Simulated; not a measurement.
# GaN (honeycomb multilayer): band gap by G0W0 on PBE

Aim: the quasiparticle gap of GaN (honeycomb multilayer), starting from PBE.

Calculated with an electronic-structure code; PBE, then G0W0 on it, plane waves, PAW.

**1. The starting structure**

The cell holds 6 atoms: 3 Ga and 3 N. Its edges and angles: a = 3.278 Å, b = 3.278 Å, c = 32.900 Å, α = 90.0°, β = 90.0°, γ = 120.0°. Regions: layer 1 (GaN-hc), 2 atoms (1 Ga and 1 N); layer 2 (GaN-hc), 2 atoms (1 Ga and 1 N); layer 3 (GaN-hc), 2 atoms (1 Ga and 1 N). Vacuum lies along c.

The structure was relaxed with PBE-D3(BJ). The runs that relaxed it are not among those shown. The Coulomb interaction is cut off across the vacuum.

**2. The PBE band structure**

The cheap functional maps the bands first; the places of the edges decide which points the dearer methods must see.

This step: DFT, PBE, plane waves, PAW; PAW set soft_1.

Contents of input.yaml:

```yaml
crystal:
  lattice:
    - [3.2778388003, 0.0, 0.0]
    - [-1.6389194002, 2.8386916706, 0.0]
    - [0.0, 0.0, 32.9]
  atoms:
    - { symbol: Ga, position: [0.3333333333, 0.6666666667, 0.4276358944] }
    - { symbol: "N", position: [0.6666666667, 0.3333333333, 0.4261069584] }
    - { symbol: Ga, position: [0.6666666667, 0.3333333333, 0.5] }
    - { symbol: "N", position: [0.3333333333, 0.6666666667, 0.5] }
    - { symbol: Ga, position: [0.3333333333, 0.6666666667, 0.5723641056] }
    - { symbol: "N", position: [0.6666666667, 0.3333333333, 0.5738930416] }
  periodic: [true, true, false]
kpoints:
  mp_grid: { grid: [6, 6, 1] }
  band_path:
    path:
      - [0, 0, 0]
      - [0.5, 0, 0]
      - [0.3333333333333, 0.3333333333333, 0]
      - [0, 0, 0]
    npoints: 10
hamiltonian:
  xc: pbe
  pseudopotentials: { kind: paw, paw: { folder: soft_1 } }
scf:
  occupations: { method: fermi_dirac, width: 0.02 }
  n_extra_bands: 6
output:
  eigenvalues: true
  write_density: true
  write_potential: true
  elf: true
  volumetric_format: npy
```

Run with:

```sh
dft run input.yaml --threads 4 --pin off --max-ram 17510MiB --backend cpu --events-out ev --progress --plain --runs-dir out
```

Numbers of over 12 decimals in the logs are rounded to 6 here.

Output:

```text
scf.n_extra_bands = 6 over 27 filled bands (N_el = 54.0): the run solves 33 bands
Engine: dft, aarch64-unknown-linux-gnu
Pseudopotentials: kind: paw
Pseudopotential: Ga, paw, valence charge 13, recommended cutoff 420 eV (normal), soft_1/Ga.paw
Pseudopotential: N, paw, valence charge 5, recommended cutoff 420 eV (normal), soft_1/N.paw
Functional definition: PBE
  parameter kappa = 0.804
  parameter beta = 0.066725
  exchange = pbe_x(kappa = kappa, mu = beta*pi^2/3)
  correlation = pbe_c(beta = beta)
Crystal: 6 atoms, lattice volume = 306.127 Å³
Basis set: ecut = 420 eV, 6085 PW (Γ)
Bands: 33, of which v1, the nominal top of the filled ones, is band 27 counted from 1 (26 counted from 0)
Symmetry: 12 space group operations
Space group: P-6m2 (ITA 187), of the structure as read, at distance tolerance 6.7e-5 Å
k-points: 7 of 36 (time reversal used)
Non-local potential: Ga, projectors of the file, l = 0: 2, l = 1: 2, l = 2: 3, l = 3: 1
Non-local potential: N, projectors of the file, l = 0: 2, l = 1: 2, l = 2: 1
PAW form: soft (Blöchl's): semilocal exchange-correlation on the pseudo side does not see the compensation charge
PAW one-centre angular grid: Ga, 590 points (default); XC on 64 Gauss nodes
PAW one-centre angular grid: N, 110 points (default); XC on 64 Gauss nodes
Initial density: superposition of atomic densities (neutral atoms: chi_scale 0, normalization atom)
Initial wavefunctions: pseudopotential atomic-orbital guess
Functional: x = pbe(κ = 0.804, μ = 0.219515), c = pbe(β = 0.066725)
SCF iter   1: F=—  HF=-12508.826839 eV  |F-HF|=—  |Δ(HF+E_count)|=         —  Δρ=8.07e-2  dr2=2.39e1  ethr=3.10e-3  ⟨swp⟩=11.9  Hψ=1488  notcnv=0
preconditioner: auto → Resta (q_TF=auto, 2.043 Å⁻¹)  ε∞=2.0  [insulator: Δε(μ)=3.663 eV  Ē_g=15.588 eV  σ=0.020 eV  W_gap=1.00  n_scr=20 (ndim 8)  ℏωp=15.6 eV  f_vac=0.725  D(μ)=0.00/eV (n_scr^D=0)  ε∞_Penn≈2.0  vacuum switching on, ρ_ref=1.8e-2 e/Å³]
SCF iter   2: F=—  HF=-12502.537295 eV  |F-HF|=—  |Δ(HF+E_count)|=    6.29e0  Δρ=3.53e-2  dr2=1.96e0  ethr=3.10e-3  ⟨swp⟩=4.4  Hψ=646  notcnv=0  defer=9
SCF iter   3: F=—  HF=-12502.097224 eV  |F-HF|=—  |Δ(HF+E_count)|=   4.40e-1  Δρ=1.30e-2  dr2=2.77e-1  ethr=3.10e-3  ⟨swp⟩=4.0  Hψ=593  notcnv=0  defer=9
SCF iter   4: F=—  HF=-12502.121436 eV  |F-HF|=—  |Δ(HF+E_count)|=   2.42e-2  Δρ=5.79e-3  dr2=7.19e-2  ethr=5.13e-4  ⟨swp⟩=4.1  Hψ=597  notcnv=0  defer=9
SCF iter   5: F=—  HF=-12502.087056 eV  |F-HF|=—  |Δ(HF+E_count)|=   3.44e-2  Δρ=1.01e-3  dr2=3.81e-3  ethr=1.33e-4  ⟨swp⟩=3.1  Hψ=526  notcnv=0  defer=9
SCF iter   6: F=—  HF=-12502.086238 eV  |F-HF|=—  |Δ(HF+E_count)|=   8.18e-4  Δρ=5.11e-4  dr2=5.92e-4  ethr=7.06e-6  ⟨swp⟩=3.0  Hψ=570  notcnv=0  defer=9
SCF iter   7: F=—  HF=-12502.086421 eV  |F-HF|=—  |Δ(HF+E_count)|=   1.83e-4  Δρ=1.31e-4  dr2=1.10e-4  ethr=1.10e-6  ⟨swp⟩=2.9  Hψ=458  notcnv=0  defer=9
SCF iter   8: F=—  HF=-12502.086446 eV  |F-HF|=—  |Δ(HF+E_count)|=   2.55e-5  Δρ=8.03e-5  dr2=1.97e-5  ethr=2.04e-7  ⟨swp⟩=3.3  Hψ=511  notcnv=0  defer=9
SCF iter   9: F=—  HF=-12502.086378 eV  |F-HF|=—  |Δ(HF+E_count)|=   6.82e-5  Δρ=2.37e-5  dr2=1.99e-6  ethr=3.65e-8  ⟨swp⟩=3.1  Hψ=496  notcnv=0  defer=9
SCF iter  10: F=—  HF=-12502.086378 eV  |F-HF|=—  |Δ(HF+E_count)|=   4.04e-7  Δρ=8.65e-6  dr2=2.01e-7  ethr=3.69e-9  ⟨swp⟩=2.7  Hψ=478  notcnv=0  defer=9
SCF iter  11: F=-12502.086378 eV  HF=-12502.086378 eV  |F-HF|=4.75e-9  |Δ(HF+E_count)|=   1.56e-7  Δρ=1.96e-6  dr2=1.11e-8  ethr=1.85e-10  ⟨swp⟩=17.3  Hψ=1366  notcnv=0
SCF 1 converged in 11 iterations: F = -12502.086378 eV  dr2 = 1.11e-8
  greatest PAW one-centre occupation: 0.996 electrons in one spin orbital (limit 2), on the Ga atom at site 2 (counted from 0), in its partial waves of l = 2
NSCF: frozen V_eff on 31 k-points
WARN: The output density's exchange-correlation potential varies sharply where the density is thin. Do not read a vacuum level from v_tot or v_xc, or from such a field of the output density. On a cell that repeats whose density bears no net charge and no dipole along the vacuum's axis use v_es (v_loc + v_h of the components); under efield.dipole_correction with no amplitude use v_es + v_field, which holds any externa [...]
SCF converged after 11 iterations
Free energy (F): -12502.086378 eV
Harris-Foulkes:  -12502.086378 eV  (|F-HF|=4.75e-9)
Internal energy: -12502.086378 eV  (E = F + TS)
E sigma→0 (E₀):  -12502.086378 eV
Fermi energy:    -4.288025 eV
--- Per-component energies (eV) ---
  E_band       = -823.812777
  E_kinetic    = 719.214682
  E_local      = -172409.580701  (includes V_loc(G=0)·N_el)
  E_nonlocal   = -164.985674
  E_hartree    = 86363.587921
  E_xc         = -365.353916
  E_vxc        = -390.501017  (∫ρ·V_xc dr)
  E_paw        = -6372.046652  (= ΣΔE_a)
  E_vpaw       = -1305.142209  (= ΣTr[D̂ρ^β])
  E_aug_tail   = 0.002067  (compensation charges beyond the density's cutoff)
  E_ewald      = 79727.075894
  E_smearing   = -0.000000  (= −TS)
  E_closure    = -0.000000  (closes the sum)
  Σ components = -12502.086378   (vs F -12502.086378, Δ=0.00e0)
--- Band table (eV; the first three rows and the last of 7) ---
  k-point 0: bands = [... 23 lower, -5.9258, -5.9258, -5.6830, -5.6830, -3.3497, -2.0817, -1.8739 (-1.8739°), -0.3785 (-0.3866°), ... 2 higher]
  k-point 1: bands = [... 23 lower, -6.8019, -6.4008, -6.0645, -5.3360, -1.9416, -1.4191 (-1.4191°), -0.6801 (-0.6801°), 0.0790 (0.0742°), ... 2 higher]
  k-point 2: bands = [... 23 lower, -7.2204, -6.7776, -6.2454, -5.4157, -0.9350, -0.7084, -0.4763, 0.7150 (0.7150°), ... 2 higher]
  k-point 6: bands = [... 23 lower, -8.8638, -6.6031, -6.4638, -5.3248, 0.1149, 0.8729, 1.9863, 2.0098, ... 2 higher]
  ° read free of the cell's end (the report's vacuum.weakly_bound_levels)
```

It took 5.2 s on 4 threads of Arm Neoverse V2, shared host; peak memory 0.61 GiB; 20 s of CPU time.

The column dr2 measures how far the density is from self-consistency, as an energy; F and HF (Harris–Foulkes) agree once it is small.

Numbers from this step:

```yaml
filled_bands: 27
gap: 1.898 eV
valence_top_at: k = (0.133, 0.133, 0.000)
conduction_bottom_at: Γ
least_direct_gap: 2.333 eV
cell_height: 32.9 Å
thickness_between_outer_atoms: 4.862 Å
ionisation_potential_top_face: 5.248 eV
electron_affinity_top_face: 3.350 eV
```

The gap is indirect, with the least direct gap 0.44 eV higher.

Electronic bands along the path, in eV, zero at the top of the highest nominally filled band:

```
  point  band 24  band 25  band 26  band 27  band 28  band 29  band 30  band 31
      Γ    -0.68    -0.68    -0.44    -0.44     1.90     3.17     3.37     4.87
halfway    -1.58    -1.36    -1.18    -0.04     4.10     4.17     4.85     5.80
      M    -2.34    -1.86    -0.64    -0.53     4.24     4.27     5.16     5.60
halfway    -2.77    -1.99    -0.73    -0.27     5.09     5.18     6.14     6.44
      K    -3.62    -1.36    -1.22    -0.08     5.36     6.12     7.23     7.26
halfway    -2.22    -1.76    -1.11    -0.02     4.57     4.67     5.64     6.08
      Γ    -0.68    -0.68    -0.44    -0.44     1.90     3.17     3.37     4.87
```

Valence density in the ca plane at fractional y = 0.333, with atoms of N and Ga within 0.2 Å of it. It is the smooth field of the valence electrons, not physical close to the nuclei.

Ten steps, logarithmic in the rise over the least value, from '0' (0 e/Å³) to '9' (29 e/Å³), each cell a mean:
```
00000000000000000000122211112211012221000000
00000000000000000001244421136641123443100000
00000000000000000001355531149962124554100000
00000000000000000001245421148852124553100000
00000000000000000000233321124421112332100000
00000000000000000000112110012211011221000000
00000000000000000000011110011110001111000000
00000000000000000000011100011110001111000000
00000000000000000000111110011110001111000000
```
Columns run along c (16.0 Å, from fractional 0.18 to 0.67 of the cell), rows up along a (3.3 Å). Atoms in or near the plane, at fractional coordinates: N at (0.43, 0.67), Ga at (0.50, 0.67), N at (0.57, 0.67).

Electrostatic potential energy in the ca plane at fractional y = 0.333, with atoms of N and Ga within 0.2 Å of it. With pseudopotentials it is smooth inside the atoms' cores, unlike the true potential.

Values in eV, 5 rows by 16 columns, each cell a mean:
```
  0   0   0   0   0   0   0  -7 -14  -6  -8  -8 -10 -11   0   0
  0   0   0   0   0   0   1 -17 -29  -8   1  -8 -22 -24   0   0
  0   0   0   0   0   0   0  -8 -15  -7  -8  -8 -11 -12   0   0
  0   0   0   0   0   0  -1  -6 -10  -3  -6  -3  -8  -7  -1   0
  0   0   0   0   0   0  -1  -6 -10  -3  -5  -3  -8  -8  -1   0
```
Columns run along c (16.0 Å, from fractional 0.18 to 0.67 of the cell; values clipped at the 3rd and 97th percentile), rows up along a (3.3 Å). Atoms in or near the plane, at fractional coordinates: N at (0.43, 0.67), Ga at (0.50, 0.67), N at (0.57, 0.67).

**3. G0W0 on the 6×6×1 mesh**

G0W0 replaces the xc potential by the self-energy, built once from these orbitals. Only a window of levels is corrected, while the sums run over the empty bands that the input names. This step takes PAW set soft_1 files.

This step: G0W0 on PBE, plane waves, PAW; PAW set soft_1.

input.yaml, the sections that differ from step 2:

```yaml
kpoints:
  mp_grid: { grid: [6, 6, 1] }
scf:
  occupations: { method: fixed }
  convergence: { dr2_threshold: 1.0e-10 }
gw:
  n_empty_bands: 364
  ecut_chi: 65.0
  qp_bands: [v2, c2]
  qp_kpoints: band_edges
  screening: { model: contour_deformation }
# crystal, hamiltonian: as in step 2
# output: removed
```

Output:

```text
[...]
Crystal: 6 atoms, lattice volume = 306.127 Å³
Basis set: ecut = 420 eV, 6085 PW (Γ)
Bands: 33, of which v1, the nominal top of the filled ones, is band 27 counted from 1 (26 counted from 0)
Symmetry: 12 space group operations
[...]
k-points: 7 of 36 (time reversal used)
[...]
SCF iter   1: F=—  HF=-12508.825931 eV  |F-HF|=—  |Δ(HF+E_count)|=         —  Δρ=8.08e-2  dr2=2.40e1  ethr=3.10e-3  ⟨swp⟩=6.9  Hψ=1184  notcnv=0  defer=22
[...]
SCF iter  14: F=-12502.086378 eV  HF=-12502.086378 eV  |F-HF|=2.78e-10  |Δ(HF+E_count)|=  4.38e-10  Δρ=1.42e-7  dr2=6.24e-11  ethr=1.00e-12  ⟨swp⟩=3.1  Hψ=626  notcnv=0
SCF 1 converged in 14 iterations: F = -12502.086378 eV  dr2 = 6.24e-11
[...]
NSCF: frozen V_eff on 7 k-points
G₀W₀ screening: q 1/7
[... further progress lines ...]
SCF converged after 14 iterations
Free energy (F): -12502.086378 eV
[...]
Internal energy: -12502.086378 eV  (E = F + TS)
E sigma→0 (E₀):  -12502.086378 eV
Fermi energy:    -5.262918 eV
[...]
--- Band table (eV; the first three rows and the last of 7) ---
  k-point 0: bands = [... 23 lower, -5.9257, -5.9257, -5.6830, -5.6830, -3.3497, -2.0816, -1.8739 (-1.8739°), -0.3785 (-0.3866°), ... 2 higher]
  k-point 1: bands = [... 23 lower, -6.8019, -6.4007, -6.0645, -5.3360, -1.9415, -1.4191 (-1.4190°), -0.6801 (-0.6801°), 0.0790 (0.0742°), ... 2 higher]
  k-point 2: bands = [... 23 lower, -7.2203, -6.7776, -6.2454, -5.4157, -0.9350, -0.7084, -0.4763, 0.7150 (0.7150°), ... 2 higher]
  k-point 6: bands = [... 23 lower, -8.8637, -6.6030, -6.4637, -5.3247, 0.1149, 0.8730, 1.9863, 2.0098, ... 2 higher]
  ° read free of the cell's end (the report's vacuum.weakly_bound_levels)
--- G₀W₀: contour deformation, 6 samples at zero and on the imaginary axis and 2 off it, 36 q-points, 364 empty bands' worth ---
  eigenvalues of the whole cell's RPA ε∞ on this k-mesh (on a slab, of 1 + 4πα/V) = 1.1976, 2.3459, 2.3459; static W/v taken at q = 0 is 0.584884
  gw.qp_kpoints: band_edges: 7 of 7 stored k-points solved, in 1 pass; an edge of the gap read off the rows below is read off those points alone
    ik  band        ε_KS         Σx   Σc(E_QP)       V_xc       Z   E_QP_lin       E_QP  E_QP is
     0    26     -5.6830   -24.1107     3.1352   -20.4250  0.7627    -6.2393    -6.2335  root
     0    27     -5.6830   -24.1107     3.1352   -20.4250  0.7627    -6.2393    -6.2335  root
     0    28     -3.3497   -10.5301    -3.0489   -14.4766  0.8030    -2.4376    -2.4522  root
     0    29     -2.0816   -10.8037    -2.8599   -14.7874  0.7864    -0.9298    -0.9578  root
     1    26     -6.0645   -23.5299     3.2058   -19.7584  0.7606    -6.6365    -6.6301  root
     1    27     -5.3360   -21.1758     3.0975   -17.6101  0.7549    -5.8086    -5.8042  root
     1    28     -1.9415   -10.3457    -3.0367   -14.3647  0.7955    -0.9392    -0.9592  root
     1    29     -1.4191    -8.7027    -2.9870   -12.6765  0.7978    -0.4075    -0.4322  root
     2    26     -6.2454   -20.5653     3.3078   -16.5686  0.7457    -6.9463    -6.9341  root
     2    27     -5.4157   -21.5761     3.2666   -17.8152  0.7509    -5.9151    -5.9099  root
     2    28     -0.9350    -7.7320    -3.5106   -12.1069  0.7999    -0.0537    -0.0707  root
     2    29     -0.7084    -9.1127    -3.7683   -13.9087  0.7943     0.3441     0.3193  root
     3    26     -5.8912   -21.3586     3.3415   -17.4124  0.7479    -6.5043    -6.4958  root
     3    27     -5.7791   -21.2126     3.2775   -17.3179  0.7475    -6.4051    -6.3964  root
     3    28     -1.0109    -8.2005    -3.6764   -12.7045  0.8018    -0.1691    -0.1834  root
     3    29     -0.9816    -8.9507    -3.7151   -13.5679  0.8017    -0.0629    -0.0797  root
     4    26     -6.3587   -20.4890     3.3141   -16.4783  0.7462    -7.0683    -7.0553  root
     4    27     -5.2629   -21.6554     3.2322   -17.9687  0.7520    -5.7216    -5.7174  root
     4    28     -0.6821    -6.8960    -3.2203   -10.9668  0.7999     0.1834     0.1683  root
     4    29     -0.5793    -8.3280    -3.2754   -12.5903  0.7926     0.4332     0.4076  root
     5    26     -5.7493   -21.5510     3.3260   -17.6703  0.7487    -6.3109    -6.3041  root
     5    27     -5.6516   -21.3485     3.2829   -17.4765  0.7484    -6.2484    -6.2406  root
     5    28     -0.1055    -7.0599    -3.6490   -11.5349  0.7950     0.7368     0.7205  root
     5    29     -0.1011    -7.5971    -3.6890   -12.1692  0.7925     0.8016     0.7820  root
     6    26     -6.4637   -20.8003     3.5022   -16.5971  0.7363    -7.1800    -7.1648  root
     6    27     -5.3247   -21.8515     3.2943   -18.0299  0.7487    -5.8579    -5.8520  root
     6    28      0.1149    -6.4006    -3.8576   -11.0637  0.7956     0.9361     0.9203  root
     6    29      0.8730    -7.5584    -3.9542   -12.5251  0.7687     1.9158     1.8855  root
```

Run time: 2.4 min. Hardware: 4 threads; peak memory 3.4 GiB.

This step gave:

```
bands summed                                 : 391
plane waves in the screening matrix          : 367
q-points in the mesh                         : 36
G0W0 gap on the mesh                         : 3.265 eV
k of the valence top                         : 0.1667, 0.1667, 0
k of the conduction bottom                   : 0, 0, 0
starting gap on the mesh                     : 1.913 eV
Z at the valence top                         : 0.7520
Z at the conduction bottom                   : 0.8030
least direct G0W0 gap on the computed points : 3.781 eV
```

The gap on the mesh goes from 1.91 eV to 3.27 eV, a correction of +1.35 eV. Between the two edge states, bare exchange in place of the xc potential would open the gap by 7.63 eV, and correlation takes back 6.28 eV.

Limits: finite bands, cutoff and mesh; coarse mesh for a sheet; no spin-orbit coupling. v1 is the top filled band, c1 the lowest empty one. The levels before and after the correction (eV, zero at the valence-band top of each column):

```
           conduction bottom  valence top
Kohn-Sham               1.91         0.00
     G0W0               3.27         0.00
```

```
                        level  occupation  energy (eV)
Kohn-Sham             Γ v2-v1           2       -0.420
Kohn-Sham                Γ c1           0        1.913
Kohn-Sham                Γ c2           0        3.181
Kohn-Sham  (0.167 0.167 0) v2           2       -1.096
Kohn-Sham  (0.167 0.167 0) v1           2        0.000
Kohn-Sham  (0.167 0.167 0) c1           0        4.581
Kohn-Sham  (0.167 0.167 0) c2           0        4.684
     G0W0             Γ v2-v1           2       -0.516
     G0W0                Γ c1           0        3.265
     G0W0                Γ c2           0        4.760
     G0W0  (0.167 0.167 0) v2           2       -1.338
     G0W0  (0.167 0.167 0) v1           2        0.000
     G0W0  (0.167 0.167 0) c1           0        5.886
     G0W0  (0.167 0.167 0) c2           0        6.125
```

(Continued in part 2 of 2.)

[Paths, hosts, dates, memory and timing lines, banners, echoed tables and standing remarks are left out of the program output.]

[Logs are printed without paths, hosts, clocks, repeated set-up lines and the standing remarks that a program may print on its own settings, such as how far it seeks lower states.]

[Runs of the session that timed out or met a known fault of the program may be left out.]

[Cells called generated may have been cut or substituted from an entry of the Crystallography Open Database or the Materials Project.]

[Hosts, paths, dates, database ids (printed as entryN), source tags and the programs' standing remarks are cut or masked in the printed files.]
